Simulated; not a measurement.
# Calculated records

```xyz
10
Lattice="3.917 0.000 0.000 0.000 3.917 0.000 0.000 0.000 23.905" Properties=species:S:1:pos:R:3 subject="Simulated STM of 1 layer of BaO on Fe(100)" method="plane-wave DFT, PBE-D3(BJ), built-in PAW; Tersoff-Hamann images (and 1 further level or step)" program="unnamed code" settings_of_one_run="cutoff 420 eV, 16×16×1 k-mesh, Fermi-Dirac occupations, smearing width 0.05 eV, collinear spin, surface 1 layer of BaO on Fe(100), biases (-0.05, -0.4, -1.2, 0.05, 0.4, 1.2) V, heights (3, 4.5) Å, PAW set soft 2, starting moments 2.5 2.5 2.5 2.5 2.5 2.5 2.5 2.5 0 0 μB" cost="3 runs, 7 min in all on 4 threads of Intel Xeon Platinum 8488C (Sapphire Rapids), shared host (the runs of this entry)" notes="The run is spin-polarised, with a total moment of 21.04 μB a cell (absolute 21.92). The program’s warnings: moment headroom below auto, published levels not confirmed and vacuum density over bound. Windows of 0.1 eV or less hold few states of the mesh, so their images are sensitive to sampling. The metal is strained in the plane to fit the layer, and one registry was run. Spin-orbit coupling is left out, which matters for the bands of elements this heavy." work_function="2.29 eV" filled_states_sample_bias_minus_0p05_v_setpoint_the_mean_density_at_3_a="corrugation 0.56 Å, highest over Ba" filled_states_sample_bias_minus_0p05_v_setpoint_the_mean_density_at_4p5_a="corrugation 0.10 Å, highest over Ba" filled_states_sample_bias_minus_0p4_v_setpoint_the_mean_density_at_3_a="corrugation 0.44 Å, highest over Ba" filled_states_sample_bias_minus_0p4_v_setpoint_the_mean_density_at_4p5_a="corrugation 0.079 Å, highest over Ba" filled_states_sample_bias_minus_1p2_v_setpoint_the_mean_density_at_3_a="corrugation 0.41 Å, highest over Ba" filled_states_sample_bias_minus_1p2_v_setpoint_the_mean_density_at_4p5_a="corrugation 0.077 Å, highest over Ba" empty_states_sample_bias_plus_0p05_v_setpoint_the_mean_density_at_3_a="corrugation 0.74 Å, highest over Ba" empty_states_sample_bias_plus_0p05_v_setpoint_the_mean_density_at_4p5_a="corrugation 0.12 Å, highest over Ba" empty_states_sample_bias_plus_0p4_v_setpoint_the_mean_density_at_3_a="corrugation 0.76 Å, highest over Ba" empty_states_sample_bias_plus_0p4_v_setpoint_the_mean_density_at_4p5_a="corrugation 0.15 Å, highest over Ba" empty_states_sample_bias_plus_1p2_v_setpoint_the_mean_density_at_3_a="corrugation 0.75 Å, highest over Ba" empty_states_sample_bias_plus_1p2_v_setpoint_the_mean_density_at_4p5_a="corrugation 0.11 Å, highest over Ba"
Fe    0.000    1.959    8.500
Fe    1.959    0.000    8.500
Fe    0.000    0.000    9.935
Fe    1.959    1.959    9.935
Fe    0.000    1.959   11.426
Fe    1.959    0.000   11.426
Fe    0.000    0.000   12.696
Fe    1.959    1.959   13.209
O     1.959    1.959   15.102
Ba    0.000    0.000   15.438
```

[Logs are printed without paths, hosts, clocks, repeated set-up lines and the standing remarks that a program may print on its own settings, such as how far it seeks lower states.]

[Hosts, paths, dates, database ids (printed as entryN), source tags and the programs' standing remarks are cut or masked in the printed files.]
